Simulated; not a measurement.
# (PbSe)3(SnTe)1 [001] superlattice, started as rocksalt type: phonon inputs changed

Which inputs matter for the phonons of (PbSe)3(SnTe)1 [001] superlattice, started as rocksalt type, and which break the run?

Calculated with an electronic-structure code; DFT LDA, scalar-relativistic, plane waves, PAW.

The structure was built from a prototype and need not be the compound's stable phase.

## (1) Starting point

It takes space group P4/mmm (No. 123, tetragonal). The conventional cell has a = 4.307 Å, b = 4.307 Å, c = 12.194 Å, α = 90.00°, β = 90.00°, γ = 90.00°. Pb has 5 Se at 2.97 to 3.05 Å and 1 Te at 3.13 Å nearest. Nearest to Pb lie 6 Se at 3.05 to 3.08 Å. Nearest to Se lie 1 Sn at 3.02 Å and 5 Pb at 3.05 to 3.08 Å. Se has 6 Pb at 2.97 to 3.05 Å nearest. Nearest to Sn lie 2 Se at 3.02 Å and 4 Te at 3.05 Å. Nearest to Te lie 4 Sn at 3.05 Å and 2 Pb at 3.13 Å. Farther neighbours and most contacts between anions are not listed.

## (2) Modes at Γ

The cell comes from relaxations at this level that are not shown. The zone centre is the only wavevector solved here; it holds the modes that light can see, as far as symmetry allows. No field response is asked, since the mesh shows no gap.

Input file input.yaml:

```yaml
crystal:
  lattice:
    - [3.0456738379, 3.0456738379, 0.0]
    - [-3.0456738379, 3.0456738379, 0.0]
    - [0.0, 0.0, 12.1942266317]
  atoms:
    - { symbol: Pb, position: [0.0, 0.0, 0.0066638121] }
    - { symbol: Pb, position: [0.5, 0.5, 0.25] }
    - { symbol: Pb, position: [0.0, 0.0, 0.4933361879] }
    - { symbol: Se, position: [0.5, 0.5, -0.0023872511] }
    - { symbol: Se, position: [1.0, 0.0, 0.25] }
    - { symbol: Se, position: [0.5, 0.5, 0.5023872511] }
    - { symbol: Sn, position: [0.5, 0.5, 0.75] }
    - { symbol: Te, position: [1.0, 0.0, 0.75] }
kpoints:
  mp_grid: { grid: [8, 8, 4] }
hamiltonian:
  xc: lda
scf:
  occupations: { method: methfessel_paxton, width: 0.15 }
output:
  eigenvalues: true
phonons:
  method: dfpt
```

Run with:

```sh
> dft run input.yaml --threads 8 --pin off --max-ram 14336MiB --backend cpu --events-out ev --progress --plain --runs-dir out
```

Numbers of over 12 decimals in the logs are rounded to 6 here.

The log of the run:

```text
zone centre: on kpoints.mp_grid the ground state, and the responses unless they are solved on pairs of k-points, stand on 63 of the mesh's 256 k-points, reduced under 4 symmetry operations, with k and −k counted as one. Each operation leaves every solved displacement unchanged or reverses it
Engine: dft, aarch64-unknown-linux-gnu
Pseudopotentials: kind: paw
Pseudopotential: Pb, paw, valence charge 14, recommended cutoff 420 eV (normal), Pb.paw
Pseudopotential: Se, paw, valence charge 16, recommended cutoff 420 eV (normal), Se.paw
Pseudopotential: Sn, paw, valence charge 14, recommended cutoff 420 eV (normal), Sn.paw
Pseudopotential: Te, paw, valence charge 16, recommended cutoff 420 eV (normal), Te.paw
Functional definition: SPW92
  exchange = slater_x
  correlation = pw_c
Crystal: 8 atoms, lattice volume = 226.230 Å³
Basis set: ecut = 420 eV, 4361 PW (Γ), exchange–correlation on 60×60×180 points (8 copies of the dense FFT grid, shifted against one another)
Bands: 72, of which v1, the nominal top of the filled ones, is band 60 counted from 1 (59 counted from 0)
Symmetry: 16 space group operations
k-points: 63 of 256 (irreducible under 4 space group operations, time reversal used)
Non-local potential: Pb, projectors of the file, l = 0: 2, l = 1: 2, l = 2: 2, l = 3: 2
Non-local potential: Se, projectors of the file, l = 0: 2, l = 1: 2, l = 2: 3, l = 3: 1
Non-local potential: Sn, projectors of the file, l = 0: 2, l = 1: 2, l = 2: 2, l = 3: 2
Non-local potential: Te, projectors of the file, l = 0: 2, l = 1: 2, l = 2: 2, l = 3: 2
PAW form: soft (Blöchl's): semilocal exchange-correlation on the pseudo side does not see the compensation charge
PAW frozen core: Pb, regenerated for the run's functional, and the local potential with it (the file was generated under x = pbe(κ = 0.804, μ = 0.219515), c = pbe(β = 0.066725))
PAW frozen core: Se, regenerated for the run's functional, and the local potential with it (the file was generated under x = pbe(κ = 0.804, μ = 0.219515), c = pbe(β = 0.066725))
PAW frozen core: Sn, regenerated for the run's functional, and the local potential with it (the file was generated under x = pbe(κ = 0.804, μ = 0.219515), c = pbe(β = 0.066725))
PAW frozen core: Te, regenerated for the run's functional, and the local potential with it (the file was generated under x = pbe(κ = 0.804, μ = 0.219515), c = pbe(β = 0.066725))
PAW one-centre angular grid: Pb, 590 points (default); XC on 64 Gauss nodes
PAW one-centre angular grid: Se, 590 points (default); XC on 64 Gauss nodes
PAW one-centre angular grid: Sn, 590 points (default); XC on 64 Gauss nodes
PAW one-centre angular grid: Te, 590 points (default); XC on 64 Gauss nodes
Initial density: superposition of atomic densities (neutral atoms: chi_scale 0, normalization atom), corrected by the library's trained network
Initial wavefunctions: pseudopotential atomic-orbital guess
Functional: x = slater, c = lda
SCF iter   1: F=—  HF=-63667.149486 eV  |F-HF|=—  |Δ(HF+E_count)|=         —  Δρ=4.75e-3  dr2=4.43e-2  ethr=1.77e-3  ⟨swp⟩=7.7  Hψ=18377  notcnv=0
preconditioner: auto → Kerker (q_TF=auto, 2.455 Å⁻¹)  [metal: Δε(μ)=0.044 eV  Ē_g=14.900 eV  σ=0.150 eV  W_gap=0.24  n_scr=56 (ndim 8)  ℏωp=22.1 eV  f_vac=0.013  D(μ)=0.28/eV (n_scr^D=0)]
SCF iter   2: F=—  HF=-63667.135451 eV  |F-HF|=—  |Δ(HF+E_count)|=   1.40e-2  S|Δr|=    0.00e0  Δρ=2.72e-3  dr2=1.85e-2  ethr=3.69e-5  ⟨swp⟩=1.7  Hψ=5617  notcnv=0
SCF iter   3: F=—  HF=-63667.130971 eV  |F-HF|=—  |Δ(HF+E_count)|=   4.48e-3  S|Δr|=    0.00e0  Δρ=5.23e-4  dr2=3.72e-3  ethr=1.54e-5  ⟨swp⟩=2.1  Hψ=6606  notcnv=0
SCF iter   4: F=—  HF=-63667.130490 eV  |F-HF|=—  |Δ(HF+E_count)|=   4.81e-4  S|Δr|=    0.00e0  Δρ=2.46e-4  dr2=1.41e-3  ethr=3.10e-6  ⟨swp⟩=2.1  Hψ=7532  notcnv=0
SCF iter   5: F=—  HF=-63667.130249 eV  |F-HF|=—  |Δ(HF+E_count)|=   2.41e-4  S|Δr|=    0.00e0  Δρ=1.33e-4  dr2=4.02e-4  ethr=1.18e-6  ⟨swp⟩=2.3  Hψ=7532  notcnv=0
SCF iter   6: F=—  HF=-63667.130201 eV  |F-HF|=—  |Δ(HF+E_count)|=   4.77e-5  S|Δr|=    0.00e0  Δρ=7.46e-5  dr2=1.43e-4  ethr=3.35e-7  ⟨swp⟩=2.0  Hψ=7506  notcnv=0
SCF iter   7: F=—  HF=-63667.130181 eV  |F-HF|=—  |Δ(HF+E_count)|=   2.00e-5  S|Δr|=    0.00e0  Δρ=4.65e-5  dr2=1.73e-5  ethr=1.19e-7  ⟨swp⟩=2.0  Hψ=7913  notcnv=0
SCF iter   8: F=—  HF=-63667.130180 eV  |F-HF|=—  |Δ(HF+E_count)|=   1.74e-6  S|Δr|=    0.00e0  Δρ=2.24e-5  dr2=2.17e-6  ethr=1.44e-8  ⟨swp⟩=2.0  Hψ=7967  notcnv=0
SCF iter   9: F=—  HF=-63667.130214 eV  |F-HF|=—  |Δ(HF+E_count)|=   3.46e-5  S|Δr|=    0.00e0  Δρ=7.26e-6  dr2=7.74e-7  ethr=1.81e-9  ⟨swp⟩=2.0  Hψ=8089  notcnv=0
SCF iter  10: F=—  HF=-63667.130214 eV  |F-HF|=—  |Δ(HF+E_count)|=   1.58e-7  S|Δr|=    0.00e0  Δρ=4.33e-6  dr2=1.40e-7  ethr=6.45e-10  ⟨swp⟩=2.0  Hψ=7937  notcnv=0
SCF iter  11: F=—  HF=-63667.130214 eV  |F-HF|=—  |Δ(HF+E_count)|=   5.35e-8  S|Δr|=    0.00e0  Δρ=1.75e-6  dr2=2.06e-8  ethr=1.16e-10  ⟨swp⟩=2.0  Hψ=7967  notcnv=0
SCF iter  12: F=—  HF=-63667.130214 eV  |F-HF|=—  |Δ(HF+E_count)|=   5.97e-9  S|Δr|=    0.00e0  Δρ=6.29e-7  dr2=2.30e-9  ethr=1.71e-11  ⟨swp⟩=2.0  Hψ=7955  notcnv=0
SCF iter  13: F=—  HF=-63667.130214 eV  |F-HF|=—  |Δ(HF+E_count)|=  3.64e-10  S|Δr|=    0.00e0  Δρ=2.58e-7  dr2=4.68e-10  ethr=1.92e-12  ⟨swp⟩=2.0  Hψ=7019  notcnv=0
SCF iter  14: F=—  HF=-63667.130214 eV  |F-HF|=—  |Δ(HF+E_count)|=  1.60e-10  S|Δr|=    0.00e0  Δρ=9.13e-8  dr2=4.27e-11  ethr=1.00e-12  ⟨swp⟩=2.4  Hψ=6520  notcnv=0
SCF iter  15: F=-63667.130214 eV  HF=-63667.130214 eV  |F-HF|=7.28e-12  |Δ(HF+E_count)|=  2.18e-11  S|Δr|=    0.00e0  Δρ=4.47e-8  dr2=9.62e-12  ethr=1.00e-12  ⟨swp⟩=11.9  Hψ=26403  notcnv=0
SCF 1 converged in 15 iterations: F = -63667.130214 eV  dr2 = 9.62e-12
  greatest PAW one-centre occupation: 1.000 electrons in one spin orbital (limit 2), on the Se atom at site 4 (counted from 0), in its partial waves of l = 2
DFPT response loops at Γ: preconditioner auto → Kerker (q_TF=auto, 2.455 Å⁻¹) (partly filled bands, converged f_vac=0.012); β = 1.00, the filter's whole step (`scf.mixing.beta` (0.50) is not read by the response loops under this deck's `scf.mixing.preconditioner`; to damp them name `kerker` or `kerker_dos`, under which they read `scf.mixing.beta`, and type it under 1.00, their step now; both keys bind the ground state too); Broyden in place of MSR1
SCF converged after 15 iterations
Stability not checked: this state was not tested for a lower state beside it, because cold or Methfessel-Paxton smearing, or corrected tetrahedra, fill the levels in a way that the test cannot read (fill_not_monotonic; see scf.lower_state_search)
Free energy (F): -63667.130214 eV
Harris-Foulkes:  -63667.130214 eV  (|F-HF|=7.28e-12)
Internal energy: -63667.131473 eV  (E = F + TS)
E sigma→0 (E₀):  -63667.130529 eV
Entropy (-TS):   0.001259 eV (0.157 meV/atom)
Fermi energy:    9.550753 eV
--- Per-component energies (eV) ---
  E_band       = -1614.655726
  E_kinetic    = 1593.611988
  E_local      = -12566.925712  (includes V_loc(G=0)·N_el)
  E_nonlocal   = -1038.449296
  E_hartree    = 6197.099105
  E_xc         = -1475.729965
  E_vxc        = -904.802051  (∫ρ·V_xc dr)
  E_paw        = -44284.727740  (= ΣΔE_a)
  E_vpaw       = -1092.286903  (= ΣTr[D̂ρ^β])
  E_aug_tail   = -0.001983  (compensation charges beyond the density's cutoff)
  E_ewald      = -12099.530376
  E_core_change = 7.522505  (= ΣΔE_core)
  E_smearing   = 0.001259  (= −TS)
  E_closure    = 0.000000  (closes the sum)
  Σ components = -63667.130214   (vs F -63667.130214, Δ=0.00e0)
--- Band table (eV; the first three rows and the last of 63) ---
  k-point 0: bands = [... 56 lower, 7.3843, 7.3843, 7.5979, 7.7372, 11.6468, 11.7157, 12.4031, 13.2679, ... 8 higher]
  k-point 1: bands = [... 56 lower, 7.3201, 7.3201, 7.6525, 8.5596, 10.9500, 12.4286, 12.9166, 12.9775, ... 8 higher]
  k-point 2: bands = [... 56 lower, 7.1956, 7.1956, 8.1749, 8.4443, 11.4629, 11.8404, 12.4600, 12.9649, ... 8 higher]
  k-point 62: bands = [... 56 lower, 6.8203, 6.8624, 7.0724, 7.1577, 12.7301, 12.8263, 12.9633, 12.9633, ... 8 higher]
--- Phonons (Γ-DFPT): 12 representative perturbations + reference, on 63 of 256 k-points (Σ response iterations 37) ---
  k mesh reduced under 4 symmetry operations, with k and −k counted as one. Each operation leaves every solved displacement unchanged or reverses it
  ASR residual: 1.064e-4 → 0.000e0 eV/Å²; symmetrization residual: 5.381e-5 eV/Å²
  ASR residual per site (eV/Å²): 6.13e-5 1.06e-4 6.13e-5 5.25e-5 2.57e-5 5.25e-5 5.50e-5 7.87e-5
  Γ frequencies (cm⁻¹): -26.97 0.00 0.00 0.00 25.11 25.11 26.85 26.85 31.46 31.46 54.74 54.74 57.66 75.10 75.10 76.77 76.77 77.39 82.55 93.79 93.79 94.65 117.13 130.19
  non-analytic LO–TO correction: not included (Born effective charges unavailable; polar crystals: no LO–TO splitting at Γ)
```

Elapsed: 3.8 min, on 8 threads of Arm Neoverse V2, shared host; peak memory 3.8 GiB; 30 min of CPU time.

Numbers from this step:

| Quantity | Value |
| --- | --- |
| volume per atom | 28.28 Å³ |
| gap on the k-mesh | 0 eV |
| sum-rule residual before enforcement | 1.06e-4 eV/Å² |
| point group | 4/mmm |
| highest optical mode at the zone centre (no LO-TO term) | 130.2 cm⁻¹ |
| lowest optical zone-centre mode | -26.97 cm⁻¹ |

Patterns of degenerate modes are one choice out of their space. The modes at Γ (shares of kinetic energy by element, %) (negative means imaginary):

| mode | frequency (cm⁻¹) | symmetry | Pb % | Se % | Sn % | Te % |
| --- | --- | --- | --- | --- | --- | --- |
| 1 | -27.0 | A2u | 24 | 39 | 32 | 5 |
| 2 | 0.0 | acoustic | 56 | 21 | 11 | 12 |
| 3 | 0.0 | acoustic | 56 | 21 | 11 | 12 |
| 4 | 0.0 | acoustic | 56 | 21 | 11 | 12 |
| 5 | 25.1 | Eg | 88 | 12 | 0 | 0 |
| 6 | 25.1 | Eg | 88 | 12 | 0 | 0 |
| 7 | 26.9 | Eu | 32 | 1 | 27 | 39 |
| 8 | 26.9 | Eu | 32 | 1 | 27 | 39 |
| 9 | 31.5 | Eu | 85 | 14 | 0 | 0 |
| 10 | 31.5 | Eu | 85 | 14 | 0 | 0 |
| 11 | 54.7 | Eu | 14 | 68 | 17 | 0 |
| 12 | 54.7 | Eu | 14 | 68 | 17 | 0 |
| 13 | 57.7 | A2u | 58 | 38 | 2 | 2 |
| 14 | 75.1 | Eu | 10 | 86 | 4 | 0 |
| 15 | 75.1 | Eu | 10 | 86 | 4 | 0 |
| 16 | 76.8 | Eg | 12 | 88 | 0 | 0 |
| 17 | 76.8 | Eg | 12 | 88 | 0 | 0 |
| 18 | 77.4 | A2u | 41 | 1 | 52 | 6 |
| 19 | 82.5 | A1g | 90 | 10 | 0 | 0 |
| 20 | 93.8 | Eu | 2 | 8 | 41 | 49 |
| 21 | 93.8 | Eu | 2 | 8 | 41 | 49 |
| 22 | 94.7 | A2u | 20 | 28 | 2 | 50 |
| 23 | 117.1 | A1g | 10 | 90 | 0 | 0 |
| 24 | 130.2 | A2u | 1 | 72 | 1 | 26 |

Displacements in mode 1 (-27.0 cm⁻¹), the largest set to 1:
```
Pb1  0.00  0.00 -0.07
Pb2  0.00  0.00  0.64
Pb3  0.00  0.00 -0.07
Se4  0.00  0.00 -0.90
Se5  0.00  0.00 -0.41
Se6  0.00  0.00 -0.90
Sn7  0.00  0.00  1.00
Te8  0.00  0.00 -0.39
```

Displacements in mode 24 (130.2 cm⁻¹), the largest set to 1:
```
Pb1  0.00  0.00 -0.03
Pb2  0.00  0.00 -0.07
Pb3  0.00  0.00 -0.03
Se4  0.00  0.00 -0.04
Se5  0.00  0.00  1.00
Se6  0.00  0.00 -0.04
Sn7  0.00  0.00  0.10
Te8  0.00  0.00 -0.47
```

Before it was imposed, the acoustic sum rule was missed by 1.1e-4 eV/Å². Small misses are needed for a sound result but don't prove that mesh and cutoff are converged. The lowest optical mode is imaginary, 27.0i cm⁻¹, so the energy falls along it.

## (3) Test: a key typed from memory

The change under test: a key typed from memory. Against the base run the input also has a cap on SCF iterations.

input.yaml, as its differences from that of step 2:

```diff
@@ -20,2 +20,3 @@
   occupations: { method: methfessel_paxton, width: 0.15 }
+  max_iter: 100
 output:
@@ -24 +25,2 @@
   method: dfpt
+  dielectrics: [2, 2, 2]
```

The log of the run:

```text
Error: YAML parse error: error: line 26 column 3: unknown field `dielectrics`, expected one of method, supercell, amplitude, qpath, qmesh, interpolated_qmesh, qpoints, eigenvectors, temperatures, dr2_threshold, exx_dynamical_matrix_threshold, symmetry_images, mixed_precision, dielectric, raman, dynamical_quadrupoles, non_analytic_term, field_mesh, carrier_screening, isolated, response_accuracy, lo_to_directions, rigi [...]
  --> <input>:26:3
   |
24 | phonons:
25 |   method: dfpt
26 |   dielectrics: [2, 2, 2]
   |   ^ unknown field `dielectrics`, expected one of method, supercell, amplitude, qpath, qmesh, interpolated_qmesh, qpoints, eigenvectors, temperatures, dr2_threshold, exx_dynamical_matrix_threshold, symmetry_images, mixed_precision, dielectric, raman, dynamical_quadrupoles, non_analytic_term, field_mesh, carrier_screening, isolated, response_accuracy, lo_to_directions, rigid_motions, displaced_sites, displacement_patterns, masses, electron_phonon_deformation_potentials, third_order, lattice_thermal_conductivity, electrical_resistivity, superconductivity, electron_phonon_force_constants, electron_occupations, carrier_mobility, self_consistent, thermal_expansion, commensurate_couplings
```

The job ended after 0.02 s (8 threads; peak memory 0.022 GiB).

The program refused the input before any cycle.

The program's message: “Error: YAML parse error: error: line 26 column 3: unknown field `dielectrics`, expected one of method, supercell, amplitude, qpath, qmesh, interpolated_qmesh, qpoints, eigenvectors, temperatures, dr2_ …”

A key was misspelt on purpose.

## (4) Test: response accuracy high

The change under test: response accuracy high. The key sets when the response loops end. Against the base run the input also has a 2×2×1 q mesh.

input.yaml, as its differences from that of step 3:

```diff
@@ -20,3 +20,2 @@
   occupations: { method: methfessel_paxton, width: 0.15 }
-  max_iter: 100
 output:
@@ -25,2 +24,10 @@
   method: dfpt
-  dielectrics: [2, 2, 2]
+  qmesh: [2, 2, 1]
+  temperatures: { t_max: 1000, t_step: 50 }
+  qpath:
+    path:
+      - [[0.0, 0.0, 0.0], [0.0, 0.5, 0.0], [0.5, 0.5, 0.0], [0.0, 0.0, 0.0], [0.0, 0.0, 0.5], [0.0, 0.5, 0.5], [0.5, 0.5, 0.5], [0.0, 0.0, 0.5]]
+      - [[0.0, 0.5, 0.0], [0.0, 0.5, 0.5]]
+      - [[0.5, 0.5, 0.0], [0.5, 0.5, 0.5]]
+    npoints: 10
+  response_accuracy: high
```

The log of the run:

```text
[... 9 set-up lines as in the run before ...]
Crystal: 8 atoms, lattice volume = 226.230 Å³
Basis set: ecut = 420 eV, 4361 PW (Γ), exchange–correlation on 60×60×180 points (8 copies of the dense FFT grid, shifted against one another)
Bands: 72, of which v1, the nominal top of the filled ones, is band 60 counted from 1 (59 counted from 0)
[... 1 set-up line as in the run before ...]
k-points: 45 of 256
[... 16 set-up lines as in the run before ...]
SCF iter   1: F=—  HF=-63667.149338 eV  |F-HF|=—  |Δ(HF+E_count)|=         —  Δρ=4.76e-3  dr2=4.45e-2  ethr=1.77e-3  ⟨swp⟩=7.6  Hψ=13040  notcnv=0
preconditioner: auto → Kerker (q_TF=auto, 2.455 Å⁻¹)  [metal: Δε(μ)=0.044 eV  Ē_g=14.900 eV  σ=0.150 eV  W_gap=0.24  n_scr=56 (ndim 8)  ℏωp=22.1 eV  f_vac=0.013  D(μ)=0.28/eV (n_scr^D=0)]
SCF iter   2: F=—  HF=-63667.135431 eV  |F-HF|=—  |Δ(HF+E_count)|=   1.39e-2  S|Δr|=    0.00e0  Δρ=2.72e-3  dr2=1.85e-2  ethr=3.70e-5  ⟨swp⟩=1.7  Hψ=4090  notcnv=0
SCF iter   3: F=—  HF=-63667.130969 eV  |F-HF|=—  |Δ(HF+E_count)|=   4.46e-3  S|Δr|=    0.00e0  Δρ=5.19e-4  dr2=3.73e-3  ethr=1.54e-5  ⟨swp⟩=2.2  Hψ=4886  notcnv=0
SCF iter   4: F=—  HF=-63667.130485 eV  |F-HF|=—  |Δ(HF+E_count)|=   4.84e-4  S|Δr|=    0.00e0  Δρ=2.42e-4  dr2=1.38e-3  ethr=3.11e-6  ⟨swp⟩=2.1  Hψ=5293  notcnv=0
SCF iter   5: F=—  HF=-63667.130250 eV  |F-HF|=—  |Δ(HF+E_count)|=   2.35e-4  S|Δr|=    0.00e0  Δρ=1.31e-4  dr2=4.04e-4  ethr=1.15e-6  ⟨swp⟩=2.0  Hψ=5294  notcnv=0
SCF iter   6: F=—  HF=-63667.130204 eV  |F-HF|=—  |Δ(HF+E_count)|=   4.64e-5  S|Δr|=    0.00e0  Δρ=7.37e-5  dr2=1.40e-4  ethr=3.37e-7  ⟨swp⟩=2.0  Hψ=5314  notcnv=0
SCF iter   7: F=—  HF=-63667.130184 eV  |F-HF|=—  |Δ(HF+E_count)|=   2.00e-5  S|Δr|=    0.00e0  Δρ=4.42e-5  dr2=1.67e-5  ethr=1.17e-7  ⟨swp⟩=2.1  Hψ=5633  notcnv=0
SCF iter   8: F=—  HF=-63667.130178 eV  |F-HF|=—  |Δ(HF+E_count)|=   5.53e-6  S|Δr|=    0.00e0  Δρ=2.09e-5  dr2=2.14e-6  ethr=1.39e-8  ⟨swp⟩=2.0  Hψ=5701  notcnv=0
SCF iter   9: F=—  HF=-63667.130214 eV  |F-HF|=—  |Δ(HF+E_count)|=   3.59e-5  S|Δr|=    0.00e0  Δρ=7.31e-6  dr2=7.83e-7  ethr=1.79e-9  ⟨swp⟩=2.0  Hψ=5780  notcnv=0
SCF iter  10: F=—  HF=-63667.130214 eV  |F-HF|=—  |Δ(HF+E_count)|=   1.64e-7  S|Δr|=    0.00e0  Δρ=4.30e-6  dr2=1.42e-7  ethr=6.52e-10  ⟨swp⟩=2.0  Hψ=5678  notcnv=0
SCF iter  11: F=—  HF=-63667.130214 eV  |F-HF|=—  |Δ(HF+E_count)|=   5.15e-8  S|Δr|=    0.00e0  Δρ=1.75e-6  dr2=2.04e-8  ethr=1.19e-10  ⟨swp⟩=2.0  Hψ=5701  notcnv=0
SCF iter  12: F=—  HF=-63667.130214 eV  |F-HF|=—  |Δ(HF+E_count)|=   6.00e-9  S|Δr|=    0.00e0  Δρ=6.28e-7  dr2=2.34e-9  ethr=1.70e-11  ⟨swp⟩=2.0  Hψ=5694  notcnv=0
SCF iter  13: F=—  HF=-63667.130214 eV  |F-HF|=—  |Δ(HF+E_count)|=  3.57e-10  S|Δr|=    0.00e0  Δρ=2.66e-7  dr2=4.93e-10  ethr=1.95e-12  ⟨swp⟩=2.0  Hψ=5025  notcnv=0
SCF iter  14: F=—  HF=-63667.130214 eV  |F-HF|=—  |Δ(HF+E_count)|=  1.38e-10  S|Δr|=    0.00e0  Δρ=9.60e-8  dr2=4.46e-11  ethr=1.00e-12  ⟨swp⟩=2.0  Hψ=5447  notcnv=0
SCF iter  15: F=—  HF=-63667.130214 eV  |F-HF|=—  |Δ(HF+E_count)|=  1.46e-11  S|Δr|=    0.00e0  Δρ=4.59e-8  dr2=1.02e-11  ethr=1.00e-12  ⟨swp⟩=11.8  Hψ=18917  notcnv=0
SCF iter  16: F=-63667.130214 eV  HF=-63667.130214 eV  |F-HF|=0.00e0  |Δ(HF+E_count)|=  1.46e-11  S|Δr|=    0.00e0  Δρ=1.61e-8  dr2=1.26e-12  ethr=1.00e-12  ⟨swp⟩=5.4  Hψ=13505  notcnv=0
SCF 1 converged in 16 iterations: F = -63667.130214 eV  dr2 = 1.26e-12
[...]
phonons: the bands overlap, so this run is a metal and interpolates without the dipole-dipole term. If the crystal is really an insulator or semiconductor, its LO-TO splitting is missing
NSCF: frozen V_eff on 45 k-points
NSCF: frozen V_eff on 63 k-points
DFPT response loops at q = (0, 0, 0) (fractional): preconditioner auto → Kerker (q_TF=auto, 2.455 Å⁻¹) (partly filled bands, converged f_vac=0.012); β = 1.00, the filter's whole step (`scf.mixing.beta` (0.50) is not read by the response loops under this deck's `scf.mixing.preconditioner`; to damp them name `kerker` or `kerker_dos`, under which they read `scf.mixing.beta`, and type it under 1.00, their step now; both keys bind the ground state too); Broyden in place of MSR1
NSCF: frozen V_eff on 204 k-points
DFPT response loops at q = (0, -0.5, 0) (fractional): mixed as the last ones told, above
```

Run time: 8.6 min. Hardware: 8 threads; peak memory 4.6 GiB.

The run was cut off at the time limit after its SCF cycle had converged; no result of it is taken.

The program's message: “Warning: RAYON”

## (5) Summary of results

```
highest optical mode at the zone centre (no LO-TO term), base : 130 cm⁻¹
lowest optical zone-centre mode, base                         : -27.0 cm⁻¹
```

With a key typed from memory the run was refused at the start: a misspelt key. With response accuracy high the run was stopped at its time limit after 515 s, which says nothing on the setting. The base run itself has imaginary modes: it ran to its end, but the structure is not a minimum. With no gap, or one that is small against the smearing, the frequencies hang on the k mesh and the smearing, most of all near Kohn anomalies. A semilocal functional can close a gap that the real compound would have, so the metallic treatment may be an artefact of the level. Spin-orbit coupling is left out, which can matter for the heavy elements here. The starting cell was built on a prototype and not taken from a measurement, so the phase need not exist. These are harmonic frequencies at zero temperature: anharmonic shifts, linewidths and thermal expansion are left out.

[Logs are printed without paths, hosts, clocks, repeated set-up lines and the standing remarks that a program may print on its own settings, such as how far it seeks lower states.]

[Hosts, paths, dates, database ids (printed as entryN), source tags and the programs' standing remarks are cut or masked in the printed files.]
